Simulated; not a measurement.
## The honeycomb BAs monolayer under a gate

How does the honeycomb BAs monolayer take up charge from its gate?

Method: plane-wave DFT, PBE-D3(BJ), built-in PAW.

## 1. Starting point

The cell holds 2 atoms: 1 As and 1 B. Cell: a = 3.390 Å, b = 3.390 Å, c = 31.000 Å, α = 90.0°, β = 90.0°, γ = 120.0°. Vacuum lies along c.

## 2. Relaxing the slab

The starting cell is a guess, so the in-plane lattice and the atoms are relaxed first, with the slab cut off from its images along the normal.

Contents of input.yaml:

```yaml
crystal:
  lattice:
    - [3.39, 0.0, 0.0]
    - [-1.695, 2.9358261188, 0.0]
    - [0.0, 0.0, 31.0]
  atoms:
    - { symbol: As, position: [0.6666666667, 0.3333333333, 0.5] }
    - { symbol: B, position: [0.3333333333, 0.6666666667, 0.5] }
  periodic: [true, true, false]
kpoints:
  mp_grid: { grid: [12, 12, 1] }
hamiltonian:
  xc: pbe
  dispersion: d3bj
scf:
  occupations: { method: fermi_dirac, width: 0.05 }
  convergence: { dr2_threshold: 1.0e-09 }
relax:
  f_tol: 0.004
  max_steps: 90
  cell: {}
output:
  write_potential: true
  write_density: true
  volumetric_format: npy
```

Launch:

```console
> dft run input.yaml --threads 4 --pin off --max-ram 16384MiB --backend cpu --events-out ev --progress --plain --runs-dir out
```

Numbers of over 12 decimals in the logs are rounded to 6 here.

What it wrote:

```text
Warning: relax.cell: scf.convergence.dr2_threshold = 1e-9 eV is looser than the 2e-10 eV advised for a relaxation that steers and ends on the stress (1e-10 eV for each atom of the cell: 2). What an SCF threshold leaves in a stress goes as its square root, and in the free energy as the threshold itself, and one threshold admits the most on a small cell: [figures from the program's tests cut] Set scf.convergence.dr2_threshold to 2e-10 eV or tighter. The threshold is an SCF's pass mark: one that does not reach it within its budget of iterations ends unconverged, or closes short of it on a stop that the run arms, and scf.convergence.dr2_threshold's page says what that costs each kind of run
Engine: dft, aarch64-unknown-linux-gnu
Pseudopotentials: kind: paw
Pseudopotential: As, paw, valence charge 15, recommended cutoff 420 eV (normal), As.paw
Pseudopotential: B, paw, valence charge 3, recommended cutoff 420 eV (normal), B.paw
Functional definition: PBE
  parameter kappa = 0.804
  parameter beta = 0.066725
  exchange = pbe_x(kappa = kappa, mu = beta*pi^2/3)
  correlation = pbe_c(beta = beta)
Crystal: 2 atoms, lattice volume = 308.526 Å³
Basis set: ecut = 420 eV, 6043 PW (Γ), exchange–correlation on 48×48×432 points (8 copies of the dense FFT grid, shifted against one another)
Bands: 13, of which v1, the nominal top of the filled ones, is band 9 counted from 1 (8 counted from 0)
Symmetry: 12 space group operations
Space group: P-6m2 (ITA 187), of the structure as read, at distance tolerance 6.8e-5 Å
k-points: 19 of 144 (time reversal used)
Non-local potential: As, projectors of the file, l = 0: 2, l = 1: 2, l = 2: 3, l = 3: 1
Non-local potential: B, projectors of the file, l = 0: 2, l = 1: 2, l = 2: 1
PAW form: soft (Blöchl's): semilocal exchange-correlation on the pseudo side does not see the compensation charge
PAW one-centre angular grid: As, 590 points (default); XC on 64 Gauss nodes
PAW one-centre angular grid: B, 110 points (default); XC on 64 Gauss nodes
Initial density: superposition of atomic densities (neutral atoms: chi_scale 0, normalization atom), corrected by the library's trained network
Initial wavefunctions: pseudopotential atomic-orbital guess
Functional: x = pbe(κ = 0.804, μ = 0.219515), c = pbe(β = 0.066725)
SCF iter   1: F=—  HF=-5011.600487 eV  |F-HF|=—  |Δ(HF+E_count)|=         —  Δρ=9.67e-4  dr2=2.86e-3  ethr=1.77e-3  ⟨swp⟩=9.2  Hψ=1932  notcnv=0
preconditioner: auto → none  [insulator: Δε(μ)=0.729 eV  Ē_g=10.904 eV  σ=0.050 eV  W_gap=1.00  n_scr=16 (ndim 8)  ℏωp=6.0 eV  f_vac=0.848  D(μ)=0.00/eV (n_scr^D=0)  ε∞_Penn≈1.3]
SCF iter   2: F=—  HF=-5011.602195 eV  |F-HF|=—  |Δ(HF+E_count)|=   1.71e-3  Δρ=3.57e-4  dr2=3.58e-4  ethr=1.59e-5  ⟨swp⟩=3.5  Hψ=721  notcnv=0
SCF iter   3: F=—  HF=-5011.602756 eV  |F-HF|=—  |Δ(HF+E_count)|=   5.61e-4  Δρ=1.84e-4  dr2=8.48e-5  ethr=1.99e-6  ⟨swp⟩=3.1  Hψ=472  notcnv=0
SCF iter   4: F=—  HF=-5011.602954 eV  |F-HF|=—  |Δ(HF+E_count)|=   1.97e-4  Δρ=1.95e-5  dr2=1.13e-6  ethr=4.71e-7  ⟨swp⟩=3.3  Hψ=526  notcnv=0
SCF iter   5: F=—  HF=-5011.602957 eV  |F-HF|=—  |Δ(HF+E_count)|=   2.92e-6  Δρ=7.59e-6  dr2=8.44e-8  ethr=6.28e-9  ⟨swp⟩=2.9  Hψ=474  notcnv=0
SCF iter   6: F=—  HF=-5011.602957 eV  |F-HF|=—  |Δ(HF+E_count)|=   1.62e-7  Δρ=1.45e-6  dr2=3.44e-9  ethr=4.69e-10  ⟨swp⟩=3.0  Hψ=513  notcnv=0
SCF iter   7: F=-5011.602957 eV  HF=-5011.602957 eV  |F-HF|=7.29e-9  |Δ(HF+E_count)|=   2.79e-8  Δρ=5.01e-7  dr2=5.63e-10  ethr=5.56e-12  ⟨swp⟩=10.9  Hψ=1577  notcnv=0
SCF 1 converged in 7 iterations: F = -5011.602957 eV  dr2 = 5.63e-10
  greatest PAW one-centre occupation: 0.999 electrons in one spin orbital (limit 2), on the As atom at site 0 (counted from 0), in its partial waves of l = 2
relax step   1: F+E_penalty+E_count = -5011.60295690 eV  Δ(F+E_penalty+E_count) = +0.000e0 eV  max|allowed force component| = 4.833e-16 eV/Å  Δτ_max = 0.0000 Å  P = -0.704 N/m  Ω = 308.526 Å³  fix = [c, alpha, beta]  reactions: c -0.000 N/m  (7 SCF iters, accepted)
Crystal: 2 atoms, lattice volume = 307.065 Å³
Initial density: handed on by an earlier stage of this run
Initial wavefunctions: those handed on with the density
iter 1 solved again at ethr=2.97e-6 eV; its pass at ethr=3.10e-3 eV (dr2=5.35e-4 eV) is discarded
SCF iter   1: F=—  HF=-5011.604733 eV  |F-HF|=—  |Δ(HF+E_count)|=         —  Δρ=3.20e-4  dr2=5.40e-4  ethr=2.97e-6  ⟨swp⟩=2.5  Hψ=1658  notcnv=0
preconditioner: auto → none  [insulator: Δε(μ)=0.741 eV  Ē_g=10.985 eV  σ=0.050 eV  W_gap=1.00  n_scr=16 (ndim 8)  ℏωp=6.0 eV  f_vac=0.846  D(μ)=0.00/eV (n_scr^D=0)  ε∞_Penn≈1.3]
SCF iter   2: F=—  HF=-5011.604571 eV  |F-HF|=—  |Δ(HF+E_count)|=   1.62e-4  Δρ=1.21e-4  dr2=5.96e-5  ethr=2.97e-6  ⟨swp⟩=2.4  Hψ=345  notcnv=0
SCF iter   3: F=—  HF=-5011.604560 eV  |F-HF|=—  |Δ(HF+E_count)|=   1.08e-5  Δρ=3.58e-5  dr2=3.86e-6  ethr=3.31e-7  ⟨swp⟩=3.2  Hψ=388  notcnv=0
SCF iter   4: F=—  HF=-5011.604558 eV  |F-HF|=—  |Δ(HF+E_count)|=   1.81e-6  Δρ=1.09e-5  dr2=2.59e-7  ethr=2.15e-8  ⟨swp⟩=3.2  Hψ=453  notcnv=0
SCF iter   5: F=—  HF=-5011.604562 eV  |F-HF|=—  |Δ(HF+E_count)|=   3.51e-6  Δρ=2.31e-6  dr2=9.41e-9  ethr=1.44e-9  ⟨swp⟩=2.7  Hψ=412  notcnv=0
SCF iter   6: F=-5011.604562 eV  HF=-5011.604562 eV  |F-HF|=5.82e-11  |Δ(HF+E_count)|=   8.55e-9  Δρ=1.81e-7  dr2=7.68e-11  ethr=5.56e-12  ⟨swp⟩=10.9  Hψ=1598  notcnv=0
SCF 2 converged in 6 iterations: F = -5011.604562 eV  dr2 = 7.68e-11
relax step   2: F+E_penalty+E_count = -5011.60456167 eV  Δ(F+E_penalty+E_count) = -1.605e-3 eV  max|allowed force component| = 1.852e-16 eV/Å  Δτ_max = 0.0000 Å  P = -0.329 N/m  Ω = 307.065 Å³  energy of the carried Pulay correction = +8.231e-5 eV  fix = [c, alpha, beta]  reactions: c -0.000 N/m  (6 SCF iters, accepted)
Crystal: 2 atoms, lattice volume = 305.794 Å³
Basis set: ecut = 420 eV, 5995 PW (Γ), exchange–correlation on 48×48×432 points (8 copies of the dense FFT grid, shifted against one another)
iter 1 solved again at ethr=2.28e-6 eV; its pass at ethr=3.10e-3 eV (dr2=4.11e-4 eV) is discarded
SCF iter   1: F=—  HF=-5011.605178 eV  |F-HF|=—  |Δ(HF+E_count)|=         —  Δρ=2.82e-4  dr2=4.16e-4  ethr=2.28e-6  ⟨swp⟩=2.5  Hψ=1618  notcnv=0
preconditioner: auto → none  [insulator: Δε(μ)=0.739 eV  Ē_g=11.010 eV  σ=0.050 eV  W_gap=1.00  n_scr=16 (ndim 8)  ℏωp=6.0 eV  f_vac=0.846  D(μ)=0.00/eV (n_scr^D=0)  ε∞_Penn≈1.3]
SCF iter   2: F=—  HF=-5011.605054 eV  |F-HF|=—  |Δ(HF+E_count)|=   1.24e-4  Δρ=1.05e-4  dr2=4.45e-5  ethr=2.28e-6  ⟨swp⟩=2.4  Hψ=346  notcnv=0
SCF iter   3: F=—  HF=-5011.605047 eV  |F-HF|=—  |Δ(HF+E_count)|=   6.94e-6  Δρ=3.12e-5  dr2=2.90e-6  ethr=2.47e-7  ⟨swp⟩=3.1  Hψ=376  notcnv=0
SCF iter   4: F=—  HF=-5011.605047 eV  |F-HF|=—  |Δ(HF+E_count)|=   1.01e-7  Δρ=9.65e-6  dr2=2.03e-7  ethr=1.61e-8  ⟨swp⟩=3.1  Hψ=463  notcnv=0
SCF iter   5: F=—  HF=-5011.605048 eV  |F-HF|=—  |Δ(HF+E_count)|=   7.75e-7  Δρ=1.95e-6  dr2=6.72e-9  ethr=1.13e-9  ⟨swp⟩=2.5  Hψ=370  notcnv=0
SCF iter   6: F=-5011.605048 eV  HF=-5011.605048 eV  |F-HF|=3.64e-12  |Δ(HF+E_count)|=   6.00e-9  Δρ=1.33e-7  dr2=7.66e-11  ethr=5.56e-12  ⟨swp⟩=10.7  Hψ=1612  notcnv=0
SCF 3 converged in 6 iterations: F = -5011.605048 eV  dr2 = 7.66e-11
relax step   3: F+E_penalty+E_count = -5011.60504755 eV  Δ(F+E_penalty+E_count) = -4.859e-4 eV  max|allowed force component| = 5.250e-17 eV/Å  Δτ_max = 0.0000 Å  P = +0.007 N/m  Ω = 305.794 Å³  energy of the carried Pulay correction = +1.542e-4 eV  fix = [c, alpha, beta]  reactions: c +0.000 N/m  (6 SCF iters, accepted)
Initial wavefunctions: pseudopotential atomic-orbital guess (no wavefunctions were taken with the density)
iter 1 solved again at ethr=1.92e-7 eV; its pass at ethr=3.10e-3 eV (dr2=3.46e-5 eV) is discarded
SCF iter   1: F=—  HF=-5011.604884 eV  |F-HF|=—  |Δ(HF+E_count)|=         —  Δρ=5.04e-6  dr2=1.00e-8  ethr=1.92e-7  ⟨swp⟩=5.8  Hψ=2948  notcnv=0
eigensolver tolerance schedule: the retry pair's looser diagonalisation over-reported the residual by 3464.07 of it (diagonalisation noise at 0.27 of the residual, at the tolerance the schedule requests for it); recorded, not acted on — ethr = c·dr2/N_el stays at c = 1.0e-1
preconditioner: auto → none  [insulator: Δε(μ)=0.753 eV  Ē_g=10.999 eV  σ=0.050 eV  W_gap=1.00  n_scr=16 (ndim 8)  ℏωp=6.0 eV  f_vac=0.846  D(μ)=0.00/eV (n_scr^D=0)  ε∞_Penn≈1.3]
SCF iter   2: F=—  HF=-5011.604893 eV  |F-HF|=—  |Δ(HF+E_count)|=   8.32e-6  Δρ=2.68e-6  dr2=4.19e-9  ethr=5.55e-11  ⟨swp⟩=4.2  Hψ=653  notcnv=0
SCF iter   3: F=—  HF=-5011.604893 eV  |F-HF|=—  |Δ(HF+E_count)|=   1.61e-8  Δρ=9.80e-7  dr2=1.40e-9  ethr=2.33e-11  ⟨swp⟩=2.4  Hψ=341  notcnv=0
SCF iter   4: F=-5011.604893 eV  HF=-5011.604893 eV  |F-HF|=1.06e-10  |Δ(HF+E_count)|=   1.48e-9  Δρ=2.09e-7  dr2=2.27e-11  ethr=5.56e-12  ⟨swp⟩=14.8  Hψ=1875  notcnv=0
SCF 4 converged in 4 iterations: F = -5011.604893 eV  dr2 = 2.27e-11
relax step   4: F+E_penalty+E_count = -5011.60489278 eV  Δ(F+E_penalty+E_count) = +1.548e-4 eV  max|allowed force component| = 7.430e-17 eV/Å  Δτ_max = 0.0000 Å  P = +0.005 N/m  Ω = 305.794 Å³  fix = [c, alpha, beta]  reactions: c +0.000 N/m  stress off target by 4.52e-3 N/m on what of the cell is left free  SCF on the basis re-selected at this cell (its energy is not comparable with the rows above)  (4 SCF iters)
basis re-selected at this cell: Δ(F+E_penalty+E_count) = +1.548e-4 eV, ΔP = -0.002 N/m vs the last step (what re-selecting the basis moved, of the pressure what is left beyond the Pulay correction that the steps carried, after the strain that the cell walked since its last selection, with what the two solves' SCF thresholds leave and, on support functions, any second-order correction that the steps lacked; it is no m [...]
WARN: The output density's exchange-correlation potential varies sharply where the density is thin. Do not read a vacuum level from v_tot or v_xc, or from such a field of the output density. On a cell that repeats whose density bears no net charge and no dipole along the vacuum's axis use v_es (v_loc + v_h of the components); under efield.dipole_correction with no amplitude use v_es + v_field, which holds any externa [...]
SCF converged after 4 iterations
Free energy (F): -5011.604893 eV
Harris-Foulkes:  -5011.604893 eV  (|F-HF|=1.06e-10)
Internal energy: -5011.604880 eV  (E = F + TS)
E sigma→0 (E₀):  -5011.604886 eV
Entropy (-TS):   -0.000013 eV (-0.006 meV/atom)
Fermi energy:    -4.519358 eV
--- Per-component energies (eV) ---
  E_band       = -491.704125
  E_kinetic    = 149.573423
  E_local      = -23093.331634  (includes V_loc(G=0)·N_el)
  E_nonlocal   = -657.559304
  E_hartree    = 11498.895351
  E_xc         = -109.806136
  E_vxc        = -115.368649  (∫ρ·V_xc dr)
  E_paw        = -1915.161023  (= ΣΔE_a)
  E_vpaw       = 227.191202  (= ΣTr[D̂ρ^β])
  E_aug_tail   = 0.000004  (compensation charges beyond the density's cutoff)
  E_ewald      = 9116.046738
  E_disp       = -0.262299  (pairwise vdW)
  E_smearing   = -0.000013  (= −TS)
  E_closure    = 0.000000  (closes the sum)
  Σ components = -5011.604893   (vs F -5011.604893, Δ=0.00e0)
--- Forces (eV/Å), atoms counted from 1 ---
  atom   1  As     0.00000000    -0.00000000     0.00000000
  atom   2  B     -0.00000000     0.00000000    -0.00000000
  max |Σ_I F_I| component: 1.47e-16 eV/Å
--- 2D stress c σ (N/m, compression-positive) ---
        0.004521       0.000000       0.000000
        0.000000       0.004521       0.000000
        0.000000       0.000000       0.000000
  P = ½ c Tr σ = 0.0045 N/m
--- Band table (eV; the first three rows and the last of 19) ---
  k-point 0: bands = [... 5 lower, -18.7592, -8.8467, -6.4230, -6.4230, -1.2848, -1.0191, -0.2745, -0.0478]
  k-point 1: bands = [... 5 lower, -18.6626, -8.7373, -7.0573, -6.6346, -1.1612, -0.8849, -0.1561, 0.2309]
  k-point 2: bands = [... 5 lower, -18.3762, -8.4384, -8.4120, -7.1249, -1.2040, -0.7776, 0.1906, 0.7192]
  k-point 18: bands = [... 5 lower, -15.8452, -12.8033, -10.9128, -4.8958, -4.1429, 1.5222, 1.7580, 3.6083]
  the weakly bound empty levels are not read free of the cell's end (no_gap_told)
--- Relaxed structure (3 steps of the walk, 3 accepted, 1 SCFs on fresh bases) ---
  F+E_penalty+E_count = -5011.60489278 eV   max|allowed force component| = 7.430e-17 eV/Å   (the final SCF, on the basis selected at the relaxed cell)
  cell:  # Å, volume = 305.7937 Å³
    - [3.374956, 0.0, 0.0]
    - [-1.687478, 2.922798, 0.0]
    - [0.0, 0.0, 31.0]
  atoms:
    - { symbol: As, position: [0.666667, 0.333333, 0.500000] }
    - { symbol: B, position: [0.333333, 0.666667, 0.500000] }
```

It took 6.8 s on 4 threads of Arm Neoverse V1, shared host; peak memory 0.55 GiB.

The steps of the relaxation:

```csv
step,energy less that of the first step (eV),largest force component (eV/Å),volume (Å³)
1,0.0000,0.0000,308.53
2,-0.0016,0.0000,307.06
3,-0.0021,0.0000,305.79
4*,-0.0019,0.0000,305.79
```

Relaxation steps marked * repeat the geometry before them on a plane-wave basis chosen anew for their cell, so energy and pressure can jump there.

The run keeps the 12 symmetry operations that it works with, so distortions that break them were not tested.

```csv
cell as run,before,after,change
a (Å),3.390,3.375,-0.4 %
b (Å),3.390,3.375,-0.4 %
```

Final coordinates:

```xyz
2
Lattice="3.3750 0.0000 0.0000 -1.6875 2.9228 0.0000 0.0000 0.0000 31.0000" Properties=species:S:1:pos:R:3
As    1.6875    0.9743   15.5000
B     0.0000    1.9485   15.5000
```

The lattice constant a goes from 3.390 to 3.375 Å.

(Part 1 of 3 ends here.)

[Logs are printed without paths, hosts, clocks, repeated set-up lines and the standing remarks that a program may print on its own settings, such as how far it seeks lower states.]

[Hosts, paths, dates, database ids (printed as entryN), source tags and the programs' standing remarks are cut or masked in the printed files.]

[Maps of the electrostatic potential energy from the program leave out the sawtooth potential of an applied field or a dipole correction, so their vacuum need not be flat; planar profiles and work functions include it.]
